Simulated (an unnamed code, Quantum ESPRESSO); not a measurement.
**Ga1-xAlxN: cell size against composition**

Does the cell follow a straight line between the end members?

Calculated with Quantum ESPRESSO 7.5, PBEsol, GBRV 1.5 ultrasoft potentials, cutoff 680 eV, Fermi–Dirac smearing 0.02 eV, k-mesh 5×5×5, no spin polarisation, no spin-orbit coupling.

Each composition is one ordered cell of the wurtzite structure with 8 sites to fill (x is the share of Al on the Ga sites), chosen so that its near-neighbour pairs are as close to random as the cell allows, with cell and atoms relaxed. The cell at x = 0.125: a = 6.3483 Å, b = 6.3483 Å, c = 5.1658 Å, α = 90.00°, β = 90.00°, γ = 120.00°.

```csv
atom,x,y,z
Ga,0.3325,0.1675,0.5001
Ga,0.1673,0.8336,0.0006
Ga,0.3325,0.6650,0.5001
Ga,0.6664,0.3327,0.0006
Ga,0.8350,0.1675,0.5001
Ga,0.6664,0.8336,0.0006
Ga,0.8333,0.6667,0.5005
Al,0.1667,0.3333,0.0010
N,0.3299,0.1701,0.1211
N,0.1667,0.3333,0.6332
N,0.3299,0.6597,0.1211
N,0.1673,0.8336,0.6226
N,0.8403,0.1701,0.1211
N,0.6664,0.3327,0.6226
N,0.8333,0.6667,0.1233
N,0.6664,0.8336,0.6226
```

```
    x   formula  space group  volume for each atom (Å³)
    0       GaN       P6_3mc                     11.382
0.125   AlGa7N8         P3m1                     11.268
 0.25   AlGa3N4       Cmc2_1                     11.155
0.375  Al3Ga5N8           Cm                     11.042
  0.5    AlGaN2           Cc                     10.929
0.625  Al5Ga3N8           Cm                     10.817
 0.75   Al3GaN4       Cmc2_1                     10.703
    1       AlN       P6_3mc                     10.476
```

**Question.** Fit the trend and give the value at x = 0.875, a row left out above.

The law is y = (1 − x) y0 + x y1 − b x(1 − x). With w = x(1 − x) and δ the distance of each inner row from the straight line, b = −Σδw/Σw².

```
    x       w       δ
0.125  0.1094  −0.001
 0.25  0.1875  −0.001
0.375  0.2344   0.000
  0.5  0.2500   0.000
0.625  0.2344   0.001
 0.75  0.1875   0.000
```

Σδw = 0.0001523 and Σw² = 0.2546, so b = −0.001 Å³. At x = 0.875 the law gives 10.589 Å³. The run itself gives 10.590 Å³, so the estimate misses by 0.001 Å³, a rounding's worth.

At x = 0.5 the bowing term is 0.00 % of the value there, against 8.0 % between the ends, so the straight line holds well.

The two axes need not move alike: c/a of the primitive wurtzite cell runs 1.629 (x = 0), 1.620 (x = 0.5), 1.602 (x = 1).

One small ordered cell stands for each composition, so a random alloy may differ.

The same fit over all rows at other levels or in other programs gives b = −0.002 Å³ with PBEsol (unnamed code) and 0.004 Å³ with r2SCAN (unnamed code).

Wall times in the study that this comes from, which may hold more runs than are used here (16 atoms, k-mesh 5×5×5), on shared hosts:

| program | run | level | formula | cutoff | hardware | runs | wall time |
| --- | --- | --- | --- | --- | --- | --- | --- |
| unnamed code | cell relaxation and bands | PBEsol | various | 600 eV | 4 threads of Arm Neoverse V1 | 4 | 71 s to 2.9 min each |
| unnamed code | cell relaxation and bands | PBEsol | AlGa3N4 | 600 eV | 4 threads of AMD EPYC 7B13 (Zen 3) | 1 | 99 s |
| unnamed code | cell relaxation and bands | PBEsol | AlGaN2 | 600 eV | 4 threads of Intel Xeon Platinum 8581C at 2.10GHz (Emerald Rapids) | 1 | 67 s |
| unnamed code | cell relaxation and bands | PBEsol | Al5Ga3N8 | 600 eV | 4 threads of AMD EPYC 9B14 (Zen 4) | 1 | 69 s |
| unnamed code | cell relaxation and bands | PBEsol | Al7GaN8; AlN | 600 eV | 4 threads of Arm Neoverse V2 | 2 | 24 to 44 s each |
| unnamed code | cell relaxation and bands | r2SCAN | various | 600 eV | 4 threads of Arm Neoverse V1 | 4 | 51 s to 3.4 min each |
| unnamed code | cell relaxation and bands | r2SCAN | various | 600 eV | 4 threads of Arm Neoverse V2 | 5 | 68 s to 3.7 min each |

[Logs are printed without paths, hosts, clocks, repeated set-up lines and the standing remarks that a program may print on its own settings, such as how far it seeks lower states.]
